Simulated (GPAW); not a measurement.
```json
{"subject": "Conductance along a series: a Sc chain with one atom pushed aside at constant bond length", "lattice_ang": [[9.0, 0.0, 0.0], [0.0, 9.0, 0.0], [0.0, 0.0, 36.3678]], "atoms": [["Sc", 0.5, 0.5, 0.0385], ["Sc", 0.5, 0.5, 0.1155], ["Sc", 0.5, 0.5, 0.1925], ["Sc", 0.5, 0.5, 0.2695], ["Sc", 0.5, 0.5, 0.3465], ["Sc", 0.5, 0.5, 0.4235], ["Sc", 0.5333, 0.5, 0.5], ["Sc", 0.5, 0.5, 0.5765], ["Sc", 0.5, 0.5, 0.6535], ["Sc", 0.5, 0.5, 0.7305], ["Sc", 0.5, 0.5, 0.8075], ["Sc", 0.5, 0.5, 0.8845], ["Sc", 0.5, 0.5, 0.9615]], "method": "GPAW LCAO, PAW setups; Landauer transmission from Green's functions with principal layers (ASE), zero bias", "program": "GPAW 26.7.0", "settings_of_one_run": "offset 0.3 Å, szp(dzp) basis, PBE, grid spacing 0.2 Å, smearing width 0.1 eV, energies (-2, 2, 0.05) eV, broadening 0.0001 eV, 10 k-points along the leads, period 11.2 Å, temperature 200 K, bias (0.1, 0.2, 0.5, 1, 1.5, 2) V", "cost": "5 runs, 12 min in all on 1 thread of Arm Neoverse V1, shared host (the runs of this entry)", "notes": "The geometry was built from estimated bond lengths and not relaxed, so the numbers describe this model structure. The run had no spin polarisation, so a magnetic state, which chains and small molecules with open shells often have, wasn’t tested. The currents use the zero-bias T(E) throughout, which holds only while the bias is small against the distance to the nearest feature. Within about eight thermal energies of the Fermi level ln T(E) bends sharply from one computed energy to the next, or the lead’s channel count changes, so the thermal averages, above all the thermopower, rest on an interpolation that may be rough.", "results": {"conductance_first_and_last_member": "3.10 and 2.23 G₀", "largest_and_smallest": "3.10 and 2.23 G₀"}}
```

[Logs are printed without paths, hosts, clocks, repeated set-up lines and the standing remarks that a program may print on its own settings, such as how far it seeks lower states.]

[Hosts, paths, dates, database ids (printed as entryN), source tags and the programs' standing remarks are cut or masked in the printed files.]
